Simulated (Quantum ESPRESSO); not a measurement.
# Cu(110), 5 layers against a metal electrode: a series in the charge of the slab, part 2 of 4

What law, if any, do the results for Cu(110), 5 layers against a metal electrode follow against the charge of the slab?

Quantum ESPRESSO 7.5; plane-wave DFT, PBE, GBRV ultrasoft pseudopotentials.

So far. Step 2 (Relaxing cell and ions of the reference):  The last row is no step: it is a fresh SCF in the final cell with a new plane-wave basis, -1 meV from the row before.

## Step 3: Relaxing the ions of the reference

What the set-up leaves free in this member is relaxed.

System of this step: Cu(110), 5 layers. The cell holds 5 atoms: 5 Cu. Its edges and angles: a = 3.620 Å, b = 2.560 Å, c = 20.162 Å, α = 90.0°, β = 90.0°, γ = 90.0°. It derives from Cu. Vacuum lies along c.

Input file ref.relax.in:

```
&control
  prefix = 'ref.relax'
  outdir = './out'
  pseudo_dir = './pseudo'
  nstep = 40
  forc_conv_thr = 0.001
  calculation = 'relax'
/
&system
  ibrav = 0
  nat = 5
  ntyp = 1
  ecutwfc = 40
  ecutrho = 200
  occupations = 'smearing'
  smearing = 'mv'
  degauss = 0.02
/
&electrons
  conv_thr = 1e-08
  mixing_beta = 0.4
  electron_maxstep = 120
  mixing_mode = 'local-TF'
/
&ions
/
ATOMIC_SPECIES
  Cu  63.5460  cu_pbe_v1.2.uspp.F.UPF
CELL_PARAMETERS angstrom
  3.62015884200000 0.00000000000000 0.00000000000000
  0.00000000000000 2.55983886615064 0.00000000000000
  0.00000000000000 0.00000000000000 20.16188898714892
ATOMIC_POSITIONS crystal
  Cu  0.000000000000 0.000000000000 0.373035762285
  Cu  0.500000000000 0.500000000000 0.436517881142
  Cu  0.000000000000 0.000000000000 0.500000000000 0 0 0
  Cu  0.500000000000 0.500000000000 0.563482118858
  Cu  0.000000000000 0.000000000000 0.626964237715
K_POINTS automatic
  8 12 1 0 0 0
```

On the command line:

```
$ OMP_NUM_THREADS=1 mpirun -n 4 pw.x -nk 4 -in ref.relax.in > ref.relax.out
```

The log of the run:

```text
[banner, memory and clock lines left out]
Program PWSCF v.7.5 starts

          URL

     Message from routine setup:
     using ibrav=0 with symmetry is DISCOURAGED, use correct ibrav instead

     G-vector sticks info

     bravais-lattice index     =            0
     lattice parameter (alat)  =       6.8411  a.u.
     unit-cell volume          =    1260.8635 (a.u.)^3
     number of atoms/cell      =            5
     number of atomic types    =            1
     number of electrons       =        95.00
     number of Kohn-Sham states=           58
     kinetic-energy cutoff     =      40.0000  Ry
     charge density cutoff     =     200.0000  Ry
     scf convergence threshold =      1.0E-08
     mixing beta               =       0.4000
     number of iterations used =            8  local-TF  mixing
     energy convergence thresh.=      1.0E-04
     force convergence thresh. =      1.0E-03
     Exchange-correlation= SLA  PW   PBE  PBE
                           (   1   4   3   4   0   0   0)
     nstep                     =           40

     celldm(1)=   6.841109  celldm(2)=   0.000000  celldm(3)=   0.000000
     celldm(4)=   0.000000  celldm(5)=   0.000000  celldm(6)=   0.000000

     crystal axes: (cart. coord. in units of alat)
               a(1) = (   1.000000   0.000000   0.000000 )
               a(2) = (   0.000000   0.707107   0.000000 )
               a(3) = (   0.000000   0.000000   5.569338 )

     reciprocal axes: (cart. coord. in units 2 pi/alat)
               b(1) = (  1.000000  0.000000  0.000000 )
               b(2) = (  0.000000  1.414214  0.000000 )
               b(3) = (  0.000000  0.000000  0.179555 )

     PseudoPot. # 1 for Cu read from file:
     ./pseudo/cu_pbe_v1.2.uspp.F.UPF
     Pseudo is Ultrasoft + core correction, Zval = 19.0
     Generated by new atomic code, or converted to UPF format
     Using radial grid of  867 points,  6 beta functions with:
                l(1) =   0
                l(2) =   0
                l(3) =   1
                l(4) =   1
                l(5) =   2
                l(6) =   2
     Q(r) pseudized with  8 coefficients,  rinner =    1.150   1.150   1.150
                                                       1.150   1.150

     atomic species   valence    mass     pseudopotential
     Cu               19.00    63.54600     Cu( 1.00)

      8 Sym. Ops., with inversion, found

   Cartesian axes

     site n.     atom                  positions (alat units)
         1        Cu     tau(   1) = (   0.0000000   0.0000000   2.0775623  )
         2        Cu     tau(   2) = (   0.5000000   0.3535534   2.4311157  )
         3        Cu     tau(   3) = (   0.0000000   0.0000000   2.7846691  )
         4        Cu     tau(   4) = (   0.5000000   0.3535534   3.1382225  )
         5        Cu     tau(   5) = (   0.0000000   0.0000000   3.4917759  )

     number of k points=    35  Marzari-Vanderbilt smearing, width (Ry)=  0.0200
                       cart. coord. in units 2pi/alat
        k(    1) = (   0.0000000   0.0000000   0.0000000), wk =   0.0208333
        k(    2) = (   0.0000000   0.1178511   0.0000000), wk =   0.0416667
        k(    3) = (   0.0000000   0.2357023   0.0000000), wk =   0.0416667
        k(    4) = (   0.0000000   0.3535534   0.0000000), wk =   0.0416667
        k(    5) = (   0.0000000   0.4714045   0.0000000), wk =   0.0416667
        k(    6) = (   0.0000000   0.5892557   0.0000000), wk =   0.0416667
        k(    7) = (   0.0000000  -0.7071068   0.0000000), wk =   0.0208333
        k(    8) = (   0.1250000   0.0000000   0.0000000), wk =   0.0416667
        k(    9) = (   0.1250000   0.1178511   0.0000000), wk =   0.0833333
        k(   10) = (   0.1250000   0.2357023   0.0000000), wk =   0.0833333
        k(   11) = (   0.1250000   0.3535534   0.0000000), wk =   0.0833333
        k(   12) = (   0.1250000   0.4714045   0.0000000), wk =   0.0833333
        k(   13) = (   0.1250000   0.5892557   0.0000000), wk =   0.0833333
        k(   14) = (   0.1250000  -0.7071068   0.0000000), wk =   0.0416667
        k(   15) = (   0.2500000   0.0000000   0.0000000), wk =   0.0416667
        k(   16) = (   0.2500000   0.1178511   0.0000000), wk =   0.0833333
        k(   17) = (   0.2500000   0.2357023   0.0000000), wk =   0.0833333
        k(   18) = (   0.2500000   0.3535534   0.0000000), wk =   0.0833333
        k(   19) = (   0.2500000   0.4714045   0.0000000), wk =   0.0833333
        k(   20) = (   0.2500000   0.5892557   0.0000000), wk =   0.0833333
        k(   21) = (   0.2500000  -0.7071068   0.0000000), wk =   0.0416667
        k(   22) = (   0.3750000   0.0000000   0.0000000), wk =   0.0416667
        k(   23) = (   0.3750000   0.1178511   0.0000000), wk =   0.0833333
        k(   24) = (   0.3750000   0.2357023   0.0000000), wk =   0.0833333
        k(   25) = (   0.3750000   0.3535534   0.0000000), wk =   0.0833333
        k(   26) = (   0.3750000   0.4714045   0.0000000), wk =   0.0833333
        k(   27) = (   0.3750000   0.5892557   0.0000000), wk =   0.0833333
        k(   28) = (   0.3750000  -0.7071068   0.0000000), wk =   0.0416667
        k(   29) = (  -0.5000000   0.0000000   0.0000000), wk =   0.0208333
        k(   30) = (  -0.5000000   0.1178511   0.0000000), wk =   0.0416667
        k(   31) = (  -0.5000000   0.2357023   0.0000000), wk =   0.0416667
        k(   32) = (  -0.5000000   0.3535534   0.0000000), wk =   0.0416667
        k(   33) = (  -0.5000000   0.4714045   0.0000000), wk =   0.0416667
        k(   34) = (  -0.5000000   0.5892557   0.0000000), wk =   0.0416667
        k(   35) = (  -0.5000000  -0.7071068   0.0000000), wk =   0.0208333

     Dense  grid:    60169 G-vectors     FFT dimensions: (  32,  24, 180)

     Smooth grid:    43137 G-vectors     FFT dimensions: (  27,  20, 160)

     Initial potential from superposition of free atoms

     starting charge      90.0000, renormalised to      95.0000

     negative rho (up, down):  2.167E-04 0.000E+00
     Starting wfcs are   65 randomized atomic wfcs

     per-process dynamical memory:    86.4 Mb

     Self-consistent Calculation

     iteration #  1     ecut=    40.00 Ry     beta= 0.40
     Davidson diagonalization with overlap
     ethr =  1.00E-02,  avg # of iterations =  8.5

     negative rho (up, down):  4.701E-02 0.000E+00

     total energy              =   -2010.60833575 Ry
     estimated scf accuracy    <      69.34792434 Ry

     iteration #  2     ecut=    40.00 Ry     beta= 0.40
     Davidson diagonalization with overlap
     ethr =  1.00E-02,  avg # of iterations =  3.9

     negative rho (up, down):  1.559E-02 0.000E+00

[...]
-67.3064 -67.3064 -67.2713 -67.2700  -3.4404  -3.2246  -2.5364  -2.0462
    -2.0149  -1.3363  -1.2270  -0.9893  -0.9564  -0.9141  -0.7876  -0.6588
    -0.6567  -0.4356  -0.4182  -0.3488  -0.2913  -0.1110  -0.0628   0.0615
     0.0675   0.1402   0.4018   0.4059   0.5853   0.7563   0.8635   1.4042
     1.8912   3.3758   3.6728   4.9640   7.9153   8.8223   9.0190   9.9075
     9.9877  10.1662

          k =-0.5000 0.3536 0.0000 (  5362 PWs)   bands (ev):

  -110.3598-110.3559-110.3547-109.9053-109.9053 -67.7815 -67.7798 -67.7695
   -67.7478 -67.7471 -67.7433 -67.7255 -67.7242 -67.7241 -67.3499 -67.3499
   -67.3051 -67.3051 -67.2704 -67.2691  -2.9892  -2.7504  -2.0783  -1.7794
    -1.6948  -1.2504  -1.2188  -1.0903  -1.0865  -0.9813  -0.8394  -0.6675
    -0.6575  -0.6082  -0.4640  -0.3274  -0.2072  -0.1482  -0.1452   0.0738
     0.1222   0.1525   0.3620   0.3880   0.5792   1.0009   1.1819   1.9345
     2.5593   4.2610   4.5613   5.9780   8.5358   9.4842   9.8018  10.6746
    10.7599  10.9479

          k =-0.5000 0.4714 0.0000 (  5416 PWs)   bands (ev):

  -110.3587-110.3548-110.3535-109.9042-109.9042 -67.7944 -67.7854 -67.7633
   -67.7620 -67.7491 -67.7433 -67.7281 -67.7281 -67.7240 -67.3634 -67.3634
   -67.3039 -67.3039 -67.2695 -67.2682  -2.6745  -2.4422  -1.7617  -1.6426
    -1.4463  -1.3791  -1.3362  -0.9930  -0.9603  -0.8971  -0.8594  -0.8589
    -0.7758  -0.5533  -0.5297  -0.1555  -0.0601   0.0145   0.0778   0.1516
     0.2564   0.2917   0.3984   0.4572   0.6075   1.3438   1.5881   2.6938
     3.3834   5.1094   5.9255   7.2487   9.1069   9.3416   9.4384  10.3113
    10.4222  10.9251

          k =-0.5000 0.5893 0.0000 (  5434 PWs)   bands (ev):

  -110.3579-110.3540-110.3527-109.9034-109.9033 -67.8041 -67.7925 -67.7724
   -67.7576 -67.7452 -67.7430 -67.7333 -67.7322 -67.7229 -67.3732 -67.3732
   -67.3030 -67.3030 -67.2689 -67.2676  -2.5616  -2.3494  -1.7984  -1.6300
    -1.4930  -1.3666  -1.1254  -1.1229  -0.9460  -0.9306  -0.9137  -0.8108
    -0.5964  -0.5820  -0.4342  -0.0939   0.0531   0.1226   0.1427   0.3962
     0.4747   0.5119   0.5271   0.6619   0.7295   1.8907   2.1577   3.7973
     4.3979   6.2765   6.9543   7.0799   7.9014   8.0925   8.7995   8.9842
     9.8879  10.7229

          k =-0.5000-0.7071 0.0000 (  5456 PWs)   bands (ev):

  -110.3576-110.3537-110.3524-109.9030-109.9030 -67.8077 -67.7955 -67.7762
   -67.7550 -67.7428 -67.7398 -67.7386 -67.7343 -67.7225 -67.3768 -67.3767
   -67.3027 -67.3027 -67.2687 -67.2674  -2.5410  -2.3351  -1.7945  -1.7182
    -1.5506  -1.2916  -1.1704  -1.0421  -0.9794  -0.9500  -0.8952  -0.8079
    -0.6136  -0.5143  -0.3703  -0.0918   0.0739   0.1510   0.1547   0.4066
     0.5946   0.6045   0.6610   0.7558   0.8236   2.3348   2.5730   4.6986
     5.1045   6.1138   6.2681   6.8773   7.4445   7.8955   8.5258   9.3863
     9.5546   9.7160

     the Fermi energy is     2.1470 ev

!    total energy              =   -2018.77748032 Ry
     estimated scf accuracy    <          4.9E-10 Ry
     smearing contrib. (-TS)   =      -0.00067550 Ry
     internal energy E=F+TS    =   -2018.77680483 Ry

     The total energy is F=E-TS. E is the sum of the following terms:
     one-electron contribution =  -11688.55589232 Ry
     hartree contribution      =    5853.76813321 Ry
     xc contribution           =    -193.89862641 Ry
     ewald contribution        =    4009.90958068 Ry

     convergence has been achieved in  12 iterations

     negative rho (up, down):  1.130E-04 0.000E+00

     Forces acting on atoms (cartesian axes, Ry/au):

     atom    1 type  1   force =     0.00000000    0.00000000    0.00235246
     atom    2 type  1   force =     0.00000000    0.00000000   -0.00011856
     atom    3 type  1   force =     0.00000000    0.00000000    0.00000000
     atom    4 type  1   force =     0.00000000    0.00000000    0.00011856
     atom    5 type  1   force =     0.00000000    0.00000000   -0.00235246

     Total force =     0.003331     Total SCF correction =     0.000040
     Energy error            =      5.8E-04 Ry
     Gradient error          =      2.4E-03 Ry/Bohr

     number of scf cycles    =   5
     number of bfgs steps    =   4

     energy             old  =   -2018.7768992317 Ry
     energy             new  =   -2018.7774803247 Ry

     CASE: energy            _new < energy            _old

     new trust radius        =       0.0105707000 bohr
     new conv_thr            =       0.0000000002 Ry

ATOMIC_POSITIONS (crystal)
Cu               0.0000000000        0.0000000000        0.3757859441
Cu               0.5000000000        0.5000000000        0.4338319666
Cu               0.0000000000        0.0000000000        0.5000000000    0   0   0
Cu               0.5000000000        0.5000000000        0.5661680334
Cu               0.0000000000        0.0000000000        0.6242140559

     XML data file
     NEW-OLD atomic charge density approx. for the potential

     negative rho (up, down):  1.134E-04 0.000E+00

     per-process dynamical memory:   105.2 Mb

     Self-consistent Calculation

     iteration #  1     ecut=    40.00 Ry     beta= 0.40
     Davidson diagonalization with overlap
     ethr =  1.00E-06,  avg # of iterations =  5.9

     negative rho (up, down):  8.469E-05 0.000E+00

     total energy              =   -2018.77753653 Ry
     estimated scf accuracy    <       0.00033275 Ry

     iteration #  2     ecut=    40.00 Ry     beta= 0.40
     Davidson diagonalization with overlap
     ethr =  3.50E-07,  avg # of iterations =  1.1

     negative rho (up, down):  5.631E-05 0.000E+00

     total energy              =   -2018.77750235 Ry
     estimated scf accuracy    <       0.00013898 Ry

     iteration #  3     ecut=    40.00 Ry     beta= 0.40
     Davidson diagonalization with overlap
     ethr =  1.46E-07,  avg # of iterations =  2.0

     negative rho (up, down):  4.227E-05 0.000E+00

     total energy              =   -2018.77750400 Ry
     estimated scf accuracy    <       0.00002223 Ry

     iteration #  4     ecut=    40.00 Ry     beta= 0.40
     Davidson diagonalization with overlap
     ethr =  2.34E-08,  avg # of iterations =  2.3

     negative rho (up, down):  3.561E-05 0.000E+00

     total energy              =   -2018.77750774 Ry
     estimated scf accuracy    <       0.00000264 Ry

     iteration #  5     ecut=    40.00 Ry     beta= 0.40
     Davidson diagonalization with overlap
     ethr =  2.78E-09,  avg # of iterations =  2.0

     negative rho (up, down):  3.584E-05 0.000E+00

     total energy              =   -2018.77750775 Ry
     estimated scf accuracy    <       0.00000147 Ry

     iteration #  6     ecut=    40.00 Ry     beta= 0.40
     Davidson diagonalization with overlap
     ethr =  1.55E-09,  avg # of iterations =  1.5

     negative rho (up, down):  4.929E-05 0.000E+00

     total energy              =   -2018.77750799 Ry
     estimated scf accuracy    <       0.00000061 Ry

     iteration #  7     ecut=    40.00 Ry     beta= 0.40
     Davidson diagonalization with overlap
     ethr =  6.46E-10,  avg # of iterations =  1.5

     negative rho (up, down):  7.853E-05 0.000E+00

     total energy              =   -2018.77750812 Ry
     estimated scf accuracy    <       0.00000022 Ry

     iteration #  8     ecut=    40.00 Ry     beta= 0.40
     Davidson diagonalization with overlap
     ethr =  2.32E-10,  avg # of iterations =  2.0

     negative rho (up, down):  8.757E-05 0.000E+00

     total energy              =   -2018.77750815 Ry
     estimated scf accuracy    <       0.00000004 Ry

     iteration #  9     ecut=    40.00 Ry     beta= 0.40
     Davidson diagonalization with overlap
     ethr =  3.99E-11,  avg # of iterations =  1.7

     negative rho (up, down):  1.079E-04 0.000E+00

     total energy              =   -2018.77750814 Ry
     estimated scf accuracy    <       0.00000001 Ry

     iteration # 10     ecut=    40.00 Ry     beta= 0.40
     Davidson diagonalization with overlap
     ethr =  1.47E-11,  avg # of iterations =  2.6

     negative rho (up, down):  1.099E-04 0.000E+00
```

Elapsed: 8.8 min, on 4 MPI ranks of Arm Neoverse V1, shared host; peak memory 0.66 GiB.

The steps of the relaxation:

| step | energy less that of the first step (eV) | largest force (eV/Å) |
| --- | --- | --- |
| 1 | 0.0000 | 0.4024 |
| 2 | -0.0109 | 0.3391 |
| 3 | -0.0211 | 0.2630 |
| 4 | -0.0328 | 0.1869 |
| 5 | -0.0407 | 0.0605 |
| 6 | -0.0411 | 0.0300 |
| 7 | -0.0412 | 0.0282 |
| 8 | -0.0413 | 0.0251 |

The atoms that moved most (Å):

| atom | dx | dy | dz | length |
| --- | --- | --- | --- | --- |
| Cu5 | 0.000 | 0.000 | -0.058 | 0.058 |
| Cu1 | 0.000 | 0.000 | 0.058 | 0.058 |
| Cu2 | 0.000 | 0.000 | -0.053 | 0.053 |
| Cu4 | 0.000 | 0.000 | 0.053 | 0.053 |

The relaxed structure:

```xyz
5
Lattice="3.6202 0.0000 0.0000 0.0000 2.5598 0.0000 0.0000 0.0000 20.1619" Properties=species:S:1:pos:R:3
Cu    0.0000    0.0000    7.5789
Cu    1.8101    1.2799    8.7481
Cu    0.0000    0.0000   10.0809
Cu    1.8101    1.2799   11.4138
Cu    0.0000    0.0000   12.5829
```

The relaxation lowers the energy by 8 meV an atom. On the free atoms the largest force ends at 0.025 eV/Å.

Numbers from this step:

```
free energy  : -27466.8674 eV
Fermi energy : 2.140 eV
```

(Part 2 of 4 ends here.)

[Logs are printed without paths, hosts, clocks, repeated set-up lines and the standing remarks that a program may print on its own settings, such as how far it seeks lower states.]

[Hosts, paths, dates, database ids (printed as entryN), source tags and the programs' standing remarks are cut or masked in the printed files.]

[Maps of the electrostatic potential energy from the unnamed code leave out the sawtooth potential of an applied field or a dipole correction, so their vacuum need not be flat; planar profiles and work functions include it.]
